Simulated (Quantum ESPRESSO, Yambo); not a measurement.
# TlTe (GaSe-type monolayer): Bethe-Salpeter spectra with Yambo, part 3 of 4

Aim: the absorption spectrum of TlTe (GaSe-type monolayer) with electron-hole interaction, and what each part of the kernel does.

Quantum ESPRESSO 7.5 and Yambo 5.3.0; PBE and many-body steps on it, plane waves. Known limits of the many-body steps: not at the basis limit; exchange with frozen shells missing; no spin-orbit coupling; bindings not settled in the k mesh.

So far. Step 10 (Finite momentum (q 3)): The lowest state lies at 0.877 eV.

## (11) RPA with local fields (no direct term)

Level of this step: Bethe-Salpeter equation on PBE with a scissors shift, plane waves, norm-conserving pseudopotentials (Yambo).

Contents of bse8.in:

```
optics
bss
bse
em1s
dipoles
rim_cut
rim_w
RandQpts= 3000000
RandGvec= 100 RL
CUTGeo= "slab z"
RandGvecW= 9 RL
Chimod= "HARTREE"
BSKmod= "HARTREE"
BSEmod= "resonant"
BSSmod= "h"
BSENGexx= 30 Ry
BSENGBlk= 4 Ry
% BSEQptR
 1 | 1 |
%
% BSEBands
 24 | 34 |
%
% BEnRange
 0 | 6 | eV
%
% BDmRange
 0.1 | 0.1 | eV
%
BEnSteps= 121
% BLongDir
 1 | 0 | 0 |
%
% BndsRnXs
 1 | 49 |
%
NGsBlkXs= 4 Ry
% LongDrXs
 1 | 1 | 0 |
%
% KfnQP_E
 0.739 | 1.0 | 1.0 |
%
BSHayTrs= -0.02
```

Started as:

```bash
$ OMP_NUM_THREADS=1 mpirun -n 4 yambo -F bse8.in -J bse8,bse2_W -C bse8 > bse8.log
```

Log:

```text
 Yambo, version 5.3.0

 [02] CORE Variables Setup
 =========================

  [... cell, symmetries and grids as in the set-up ...]

  [02.05] Energies & Occupations
  ==============================

  [X] === General ===
  [X] Electronic Temperature                        :  0.000000  0.000000 [eV K]
  [X] Bosonic    Temperature                        :  0.000000  0.000000 [eV K]
  [X] Finite Temperature mode                       : no
  [X] El. density                                   :  0.17073E+24 [cm-3]
[...]
q_min[ 1 ]:  0.16667      0.11140E-11   0.0000     [rlu]
     0.166667  0.083333  0.000000 [iku]
    q_min[ 2 ]:  0.31824E-18  0.16667       0.0000     [rlu]
     0.84710E-11  0.16667       0.0000     [iku]
    G-vectors :   9

    [09.01.05.02] Main kernel loop
    ==============================

   [09.01.06] BSE solver(s) @q1
   ============================

   [09.01.07] Haydock Solver in the optics basis @q1 using the hermitian scheme
   ============================================================================

   Accuracy (requested)      : -0.020000 [o/o]
   Accuracy (reached)        :  0.018127 [o/o]
   Iterations                :   97

 [12] Game Over & Game summary
```

Numbers from this step:

```
transitions in the window           : 1080
direct gap of the transition levels : 1.254 eV
```

The Im polarisability of the sheet has structure finer than the step of the table below, so its rows give means over 0.2 eV, whole bins alone (the curve runs from 0 to 6 eV). Peaks (eV: height): BSE 1.50: 32.7, 2.70: 27.9, 3.05: 19.5, 3.90: 20.4, 4.10: 19.6, 5.80: 18.0; no electron-hole interaction 1.50: 36.3, 2.65: 31.2, 3.00: 27.0, 4.10: 21.8, 5.25: 13.9, 5.60: 16.7.

Sheet polarisability (bohr); field along x; broadening 0.1 eV; transition window only. Limits: finite bands, cutoff and mesh; exchange with frozen shells missing; no spin-orbit coupling. Table of Im polarisability of the sheet by photon energy; means over each step:

| photon energy (eV) | BSE | no electron-hole interaction |
| --- | --- | --- |
| 0.2 | 0.362 | 0.401 |
| 0.4 | 0.462 | 0.513 |
| 0.6 | 0.623 | 0.694 |
| 0.8 | 0.915 | 1.02 |
| 1.0 | 1.56 | 1.76 |
| 1.2 | 3.63 | 4.16 |
| 1.4 | 16.2 | 18.8 |
| 1.6 | 22.3 | 22.6 |
| 1.8 | 5.42 | 5.66 |
| 2.0 | 3.17 | 3.80 |
| 2.2 | 4.52 | 6.45 |
| 2.4 | 14.3 | 22.1 |
| 2.6 | 23.2 | 29.8 |
| 2.8 | 20.1 | 21.0 |
| 3.0 | 18.1 | 23.2 |
| 3.2 | 16.7 | 13.2 |
| 3.4 | 11.6 | 8.49 |
| 3.6 | 8.60 | 8.07 |
| 3.8 | 15.2 | 15.8 |
| 4.0 | 17.6 | 18.9 |
| 4.2 | 17.1 | 18.4 |
| 4.4 | 12.9 | 12.9 |
| 4.6 | 6.01 | 6.57 |
| 4.8 | 6.10 | 7.98 |
| 5.0 | 6.90 | 9.82 |
| 5.2 | 8.51 | 12.4 |
| 5.4 | 8.77 | 10.4 |
| 5.6 | 11.8 | 15.3 |
| 5.8 | 16.7 | 13.9 |

## (12) Bands beyond the database

Contents of bse9.in:

```
optics
bss
bse
em1s
dipoles
rim_cut
rim_w
RandQpts= 3000000
RandGvec= 100 RL
CUTGeo= "slab z"
RandGvecW= 9 RL
Chimod= "HARTREE"
BSKmod= "SEX"
BSEmod= "resonant"
BSSmod= "d"
BSENGexx= 30 Ry
BSENGBlk= 4 Ry
% BSEQptR
 1 | 1 |
%
% BSEBands
 29 | 93 |
%
% BEnRange
 0 | 4 | eV
%
% BDmRange
 0.1 | 0.1 | eV
%
BEnSteps= 81
% BLongDir
 1 | 0 | 0 |
%
% BndsRnXs
 1 | 49 |
%
NGsBlkXs= 4 Ry
% LongDrXs
 1 | 1 | 0 |
%
% KfnQP_E
 0.739 | 1.0 | 1.0 |
%
WRbsWF
```

Started as:

```bash
$ OMP_NUM_THREADS=1 mpirun -n 4 yambo -F bse9.in -J bse9,bse2_W -C bse9 > bse9.log
```

Log:

```text
 Yambo, version 5.3.0

 [02] CORE Variables Setup
 =========================

  [... cell, symmetries and grids as in the set-up ...]

  [02.05] Energies & Occupations
  ==============================

  [X] === General ===
  [X] Electronic Temperature                        :  0.000000  0.000000 [eV K]
  [X] Bosonic    Temperature                        :  0.000000  0.000000 [eV K]
  [X] Finite Temperature mode                       : no
  [X] El. density                                   :  0.17073E+24 [cm-3]
  [X] Fermi Level                                   : -0.027259 [eV]

  [X] === Gaps and Widths ===
  [X] Conduction Band Min                           :  0.453506 [eV]
  [X] Valence Band Max                              :  0.000000 [eV]
  [X] Filled Bands                                  :  29
  [X] Empty Bands                                   :   30   73
  [X] Direct Gap                                    :  0.515210 [eV]
  [X] Direct Gap localized at k                     :  1
  [X] Indirect Gap                                  :  0.453506 [eV]
  [X] Indirect Gap between kpts                     :  2  1
  [X] Last valence band width                       :  1.022527 [eV]
  [X] 1st conduction band width                     :  0.894577 [eV]

 [03] Transferred momenta grid and indexing
 ==========================================

 IBZ Q-points                                      :   7
 BZ  Q-points                                      :   36

 K/Q-points units:
 rlu = crystal or reduced units; cc = cartesian coordinates; iku = interal k-units

 Q [1]          [rlu]:  0.000000  0.000000  0.000000
 Q [2]          [rlu]:  0.31824E-18  0.16667       0.0000
 Q [3]          [rlu]:  0.63647E-18  0.33333       0.0000
[...]
[K+QP] Empty Bands                                :   30   73
  [K+QP] Direct Gap                                 :  1.254210 [eV]
  [K+QP] Direct Gap localized at k                  :  1
  [K+QP] Indirect Gap                               :  1.192506 [eV]
  [K+QP] Indirect Gap between kpts                  :  2  1
  [K+QP] Last valence band width                    :  1.022527 [eV]
  [K+QP] 1st conduction band width                  :  0.894577 [eV]

  [coarse-grid] Minimum Bare Gap        [ev]:  0.453506
  [coarse-grid] Minimum Gap Correction  [ev]:  0.739000

  Eqp @ K [1]
  -36.07307 -36.07307 -36.07299 -36.07299 -36.02387 -36.02387 -36.02375 -36.02375
  -36.00732 -36.00719 -11.41268 -11.12569 -11.12569 -11.03094 -10.96439 -10.96439
  -10.94819 -10.94819 -10.87347 -10.77314 -10.77314 -10.36948  -5.68949  -3.65643
[...]
Eqp @ K [2]
[...]
Eqp @ K [3]
[...]
Eqp @ K [4]
[...]
Eqp @ K [5]
[...]
Eqp @ K [6]
[...]
Eqp @ K [7]
[...]
10.83389  11.01654  11.29063  11.32669  11.75904  12.40729  12.57657  12.74473
   13.24017  13.59806  14.02057  14.47461  14.95984  14.98304  14.98407  15.18832

 [07] Dipoles
 ============

  [07.01] Setup: observables and procedures
  =========================================

  [RD./bse2_W//ndb.dipoles]-------------------------------------------------------
   Brillouin Zone Q/K grids (IBZ/BZ)                :    7   36    7   36
   RL vectors                                       :  25389 [WF]
   Electronic Temperature                           :  0.000000 [K]
   Bosonic    Temperature                           :  0.000000 [K]
   DIP band range                                   :    1   49
   DIP band range limits                            :  29  30
   DIP e/h energy range                             : -1.000000 -1.000000 [eV]
   RL vectors in the sum                            :  25389
   [r,Vnl] included                                 : yes
   Bands ordered                                    : yes
   Direct v evaluation                              : no
```

The run stopped with an error.

The fault put into this input: bands beyond the database.

## (13) Empty states on the mesh, 9×9×1 mesh, 40 bands

This step: Quantum ESPRESSO 7.5; DFT, PBE, plane waves, norm-conserving pseudopotentials.

Contents of pw.in:

```
&control
  calculation = 'nscf'
  prefix = 'x'
  outdir = 'o'
  pseudo_dir = 'pseudo'
/
&system
  ibrav = 0
  nat = 4
  ntyp = 2
  ecutwfc = 68.0
  nbnd = 40
  force_symmorphic = .true.
/
&electrons
  conv_thr = 1e-9
  electron_maxstep = 80
  diago_full_acc = .true.
  diago_thr_init = 5e-6
/
ATOMIC_SPECIES
  Tl 204.38 Tl.upf
  Te 127.6 Te.upf
CELL_PARAMETERS angstrom
  4.5437138309 -0.0000000002 0.0000000000
  -2.2718569153 3.9349716052 0.0000000000
  0.0000000000 0.0000000000 19.0000000000
ATOMIC_POSITIONS crystal
  Tl 0.3333333333 0.6666666667 0.5768673338
  Tl 0.3333333333 0.6666666667 0.4231326662
  Te 0.6666666667 0.3333333333 0.6494308644
  Te 0.6666666667 0.3333333333 0.3505691356
K_POINTS automatic
  9 9 1 0 0 0
```

Started as:

```bash
$ OMP_NUM_THREADS=1 mpirun -n 4 pw.x -nk 4 -in pw.in > pw.out
```

Log:

```text
[banner, memory and clock lines left out]
Program PWSCF v.7.5 starts

     Atomic positions and unit cell read from directory:
     o/x.save/

     Message from routine setup:
     using ibrav=0 with symmetry is DISCOURAGED, use correct ibrav instead

     G-vector sticks info

     bravais-lattice index     =            0
     lattice parameter (alat)  =       8.5864  a.u.
     unit-cell volume          =    2292.4653 (a.u.)^3
     number of atoms/cell      =            4
     number of atomic types    =            2
     number of electrons       =        58.00
[...]
-10.9754 -10.9754 -10.9007 -10.8004 -10.8004 -10.3967  -5.7167  -3.6837
[...]
k = 0.0000 0.1283 0.0000 ( 21737 PWs)   bands (ev):

[...]
k = 0.0000 0.2566 0.0000 ( 21713 PWs)   bands (ev):

[...]
-1.8437  -1.3622  -0.9088  -0.7356  -0.1332   1.1595   2.3089   3.6405
     4.1601   4.2045   5.2963   5.5028   5.5998   6.2879   6.4629   7.0793

          k = 0.0000 0.3849 0.0000 ( 21676 PWs)   bands (ev):

     [... further k-points ...]

     highest occupied, lowest unoccupied level (ev):     0.0099    0.4262

     XML data file, pseudopotentials, collected wavefunctions
```

Run time: 13 s. Hardware: 4 MPI ranks; peak memory 0.78 GiB; 50 s of CPU time.

Numbers from this step:

* gap: 0.4164 eV
* k of the valence top: 0, 0.1111, 0
* k of the conduction bottom: 0, 0, 0
* least direct gap: 0.5152 eV
* k points computed: 12
* lowest point of the top converged band, above the valence top: 6.934 eV

On this mesh the gap is 0.416 eV.

## (14) Conversion and set-up

This step: Yambo 5.3.0; conversion and set-up on PBE, plane waves, norm-conserving pseudopotentials.

Started as:

```bash
$ (cd o/x.save; p2y > p2y.log; mv SAVE ../..); yambo > setup.log
```

Log:

```text
 Yambo, version 5.3.0

 [02] CORE Variables Setup
 =========================

  [02.01] Unit cells
  ==================

  Cell kind             :  HCP
  Atoms in the cell     :  Tl  Te
  number of Tl atoms    :  2
  number of Te atoms    :  2

  List of atomic masses
  Mass of Tl    :  204.3800
  Mass of Te    :  127.6000

  List of atomic coordinates    : [cc]
  Tl1       : -0.24035E-09   4.9573       20.712      order 1
  Tl2       : -0.24035E-09   4.9573       15.192      order 2
  Te1       :   4.29319   2.47867  23.31768  order 3
[...]
K/Q-points units:
 rlu = crystal or reduced units; cc = cartesian coordinates; iku = interal k-units

 Q [ 1]         [rlu]:  0.000000  0.000000  0.000000
 Q [ 2]         [rlu]:  0.21216E-18  0.11111       0.0000
 Q [ 3]         [rlu]:  0.42431E-18  0.22222       0.0000
[...]
Q [ 8]         [rlu]:  0.111111  0.333333  0.000000
 Q [ 9]         [rlu]:  0.111111  0.444444  0.000000
 Q [10]         [rlu]:  0.222222  0.222222  0.000000
 Q [11]         [rlu]:  0.222222  0.333333  0.000000
 Q [12]         [rlu]:  0.333333  0.333333  0.000000

  [03.01] X indexes
  =================

   [03.01.01] Sigma indexes
   ========================

 [06] Game Over & Game summary
```

## (15) k mesh (9×9×1)

This step: Bethe-Salpeter equation on PBE with a scissors shift, plane waves, norm-conserving pseudopotentials.

bse10.in, as its differences from bse9.in of step 12:

```diff
@@ -21,6 +21,6 @@
 % BSEBands
- 29 | 93 |
+ 25 | 33 |
 %
 % BEnRange
- 0 | 4 | eV
+ 0 | 5 | eV
 %
@@ -29,3 +29,3 @@
 %
-BEnSteps= 81
+BEnSteps= 101
 % BLongDir
@@ -34,3 +34,3 @@
 % BndsRnXs
- 1 | 49 |
+ 1 | 40 |
 %
```

Started as:

```bash
$ OMP_NUM_THREADS=1 mpirun -n 4 yambo -F bse10.in -J bse10 -C bse10 > bse10.log
```

Log:

```text
 Yambo, version 5.3.0

 [02] CORE Variables Setup
 =========================

  [... cell, symmetries and grids as in the set-up ...]

  [02.05] Energies & Occupations
  ==============================

  [X] === General ===
  [X] Electronic Temperature                        :  0.000000  0.000000 [eV K]
  [X] Bosonic    Temperature                        :  0.000000  0.000000 [eV K]
  [X] Finite Temperature mode                       : no
  [X] El. density                                   :  0.17073E+24 [cm-3]
[...]
< -Wc [G = 5,G`=0] >-0.413557E-4  0.00000 * < -Wc [G = 6,G`=0] > 0.918561E-4  0.00000
     < -Wc [G = 7,G`=0] > 0.918561E-4  0.00000 * < -Wc [G = 8,G`=0] >-0.364379E-5  0.00000
     < -Wc [G = 9,G`=0] >-0.364379E-5  0.00000

    [09.01.05.04] Screened interaction header I/O
    =============================================

    [09.01.05.05] Main kernel loop
    ==============================

    [09.01.05.06] Wave-Function Phases
    ==================================

    [BSE] WF phases found       :  85.18519 [o/o]

   [09.01.06] BSE solver(s) @q1
   ============================

   [09.01.07] Diago Solver @q1
   ===========================

 [12] Game Over & Game summary
```

Numbers from this step:

```yaml
transitions_in_the_window: 1620
direct_gap_of_the_transition_levels: 1.254 eV
lowest_state: 0.7736 eV
first_strong_exciton_over_a_fiftieth_of_the_strongest_listed: 0.9982 eV
binding_of_the_lowest_state_below_the_direct_gap: 0.4806 eV
```

The lowest state lies at 0.774 eV, 0.481 eV under the direct gap.

Sheet polarisability (bohr); field along x; broadening 0.1 eV; transition window only. Limits: finite bands, cutoff and mesh; exchange with frozen shells missing; no spin-orbit coupling; exciton not shown settled in the k mesh. Table of Im polarisability of the sheet by photon energy; read off at these points:

| photon energy (eV) | BSE | no electron-hole interaction |
| --- | --- | --- |
| 0.00 | 0.494 | 0.232 |
| 0.15 | 0.618 | 0.266 |
| 0.25 | 0.736 | 0.294 |
| 0.40 | 1.01 | 0.346 |
| 0.55 | 1.52 | 0.418 |
| 0.70 | 2.76 | 0.522 |
| 0.80 | 4.96 | 0.622 |
| 0.95 | 17.7 | 0.858 |
| 1.00 | 22.4 | 0.977 |
| 1.10 | 12.5 | 1.33 |
| 1.20 | 6.42 | 1.99 |
| 1.35 | 5.64 | 5.02 |
| 1.50 | 12.9 | 16.6 |
| 1.60 | 19.6 | 10.2 |
| 1.75 | 11.7 | 4.05 |
| 1.90 | 24.8 | 4.19 |
| 2.00 | 43.0 | 7.14 |
| 2.05 | 39.1 | 10.5 |
| 2.15 | 30.9 | 13.4 |
| 2.30 | 15.4 | 6.80 |
| 2.45 | 14.5 | 10.8 |
| 2.55 | 11.8 | 22.3 |
| 2.70 | 8.79 | 29.4 |
| 2.85 | 7.62 | 18.4 |
| 2.95 | 10.7 | 22.1 |
| 3.10 | 12.0 | 19.2 |
| 3.25 | 9.33 | 14.3 |
| 3.40 | 21.2 | 10.6 |
| 3.45 | 21.4 | 10.1 |
| 3.50 | 17.3 | 10.9 |
| 3.65 | 11.6 | 10.4 |
| 3.80 | 10.6 | 7.86 |
| 3.90 | 9.20 | 12.7 |
| 4.05 | 10.9 | 15.7 |
| 4.15 | 14.5 | 13.8 |
| 4.20 | 14.3 | 13.3 |
| 4.30 | 10.9 | 13.6 |
| 4.45 | 7.64 | 9.08 |
| 4.60 | 6.17 | 11.9 |
| 4.75 | 6.07 | 15.7 |
| 4.85 | 5.02 | 16.8 |
| 5.00 | 4.36 | 10.5 |

The window of bands is narrower than in the first exciton run, so this row is not like for like with it.

## (16) Empty states on the mesh, 9×9×1 mesh, 40 bands

This step: Quantum ESPRESSO 7.5; DFT, PBE, plane waves, norm-conserving pseudopotentials.

pw.in is that of step 13.

Started as:

```bash
$ OMP_NUM_THREADS=1 mpirun -n 4 pw.x -nk 4 -in pw.in > pw.out
```

Log:

```text
[banner, memory and clock lines left out]
Program PWSCF v.7.5 starts

     Atomic positions and unit cell read from directory:
     o/x.save/

     Message from routine setup:
     using ibrav=0 with symmetry is DISCOURAGED, use correct ibrav instead

     G-vector sticks info

     bravais-lattice index     =            0
     lattice parameter (alat)  =       8.5864  a.u.
     unit-cell volume          =    2292.4653 (a.u.)^3
     number of atoms/cell      =            4
     number of atomic types    =            2
     number of electrons       =        58.00
[...]
-10.9754 -10.9754 -10.9007 -10.8004 -10.8004 -10.3967  -5.7167  -3.6837
[...]
k = 0.0000 0.1283 0.0000 ( 21737 PWs)   bands (ev):

[...]
k = 0.0000 0.2566 0.0000 ( 21713 PWs)   bands (ev):

[...]
-1.8437  -1.3622  -0.9088  -0.7356  -0.1332   1.1595   2.3089   3.6405
     4.1601   4.2045   5.2963   5.5028   5.5998   6.2879   6.4629   7.0793

          k = 0.0000 0.3849 0.0000 ( 21676 PWs)   bands (ev):

     [... further k-points ...]

     highest occupied, lowest unoccupied level (ev):     0.0099    0.4262

     XML data file, pseudopotentials, collected wavefunctions
```

It took 13 s on 4 MPI ranks; peak memory 0.78 GiB.

Numbers from this step:

```
gap                                                           : 0.4164 eV
k of the valence top                                          : 0, 0.1111, 0
k of the conduction bottom                                    : 0, 0, 0
least direct gap                                              : 0.5152 eV
k points computed                                             : 12
lowest point of the top converged band, above the valence top : 6.934 eV
```

On this mesh the gap is 0.416 eV.

[end of part 3 of 4]

[Paths, hosts, dates, memory and timing lines, banners, echoed tables and standing remarks are left out of the program output.]

[Logs are printed without paths, hosts, clocks, repeated set-up lines and the standing remarks that a program may print on its own settings, such as how far it seeks lower states.]

[Runs of the session that timed out or met a known fault of the program may be left out.]

[Hosts, paths, dates, database ids (printed as entryN), source tags and the programs' standing remarks are cut or masked in the printed files.]
